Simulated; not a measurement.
## 1T-BiSeCl under alpha-In2Se3 ferroelectric layer, AC: gap against displacement field D/eps0, fitted and tested on a withheld row

System: 1T-BiSeCl under alpha-In2Se3 ferroelectric layer, AC, 1 Cl, 1 Bi, 4 Se and 2 In in the cell. Cell as run: a = 3.999, b = 3.999, c = 55.642 Å, angles 90.0, 90.0, 120.0°, 8 atoms.

Method: plane-wave DFT, PBEsol-D3(BJ), built-in PAW; response to a displacement field between two gates. The program's warnings: xc potential rough in thin density. Spin-orbit coupling is left out, which matters for the bands of elements this heavy.

The smaller of the gaps on the path and on the k-mesh, counted as 0 under 0.03 eV.

Computed values, one withheld:

```csv
displacement field D/eps0 (V/nm),gap (eV)
0,0.5437
0.54285,?
1.0857,0.4592
2.1714,0.3751
4.3428,0.2110
```

Q: Fit the rows given and predict the gap at displacement field D/eps0 = 0.54285 V/nm.

**Law.** A field shifts band edges to first order where they sit on different layers and to second order through mixing, so the gap is fitted as a parabola in the field. In symbols, E_g = c0 + c1 D + c2 D², with gap in eV.

**Fit.** Least squares on 4 rows gives c0 = 0.543779, c1 = -0.078585 and c2 = 4.4925e-4.

```csv
displacement field D/eps0 (V/nm),computed,fit,computed − fit
0,0.5437,0.54378,-0.00008
1.0857,0.4592,0.45899,0.00021
2.1714,0.3751,0.37526,-0.00016
4.3428,0.2110,0.21097,0.00003
```

The linear term is -0.0786 eV per V/nm and the quadratic one 4.5e-4 eV per (V/nm)².

**Prediction.** At displacement field D/eps0 = 0.54285 V/nm the law predicts 0.50125 eV. The computed value is 0.5014 eV, 0.00015 above the prediction (under 0.1 % of it). The row lies between fitted rows, so this is an interpolation.

Measured cost of this study's runs, whether or not they are used above (PBEsol-D3(BJ), In2BiSe4Cl, 8 atoms, k-mesh 24×24×1, cutoff 420 eV), all on 4 threads of Arm Neoverse V1, shared host:

| run | runs | wall time |
| --- | --- | --- |
| SCF, bands and DOS | 3 | 4 to 4.9 min each |
| SCF and bands | 2 | 4.5 to 4.6 min each |

[Logs are printed without paths, hosts, clocks, repeated set-up lines and the standing remarks that a program may print on its own settings, such as how far it seeks lower states.]

[Hosts, paths, dates, database ids (printed as entryN), source tags and the programs' standing remarks are cut or masked in the printed files.]

[Maps of the electrostatic potential energy from the program leave out the sawtooth potential of an applied field or a dipole correction, so their vacuum need not be flat; planar profiles and work functions include it.]
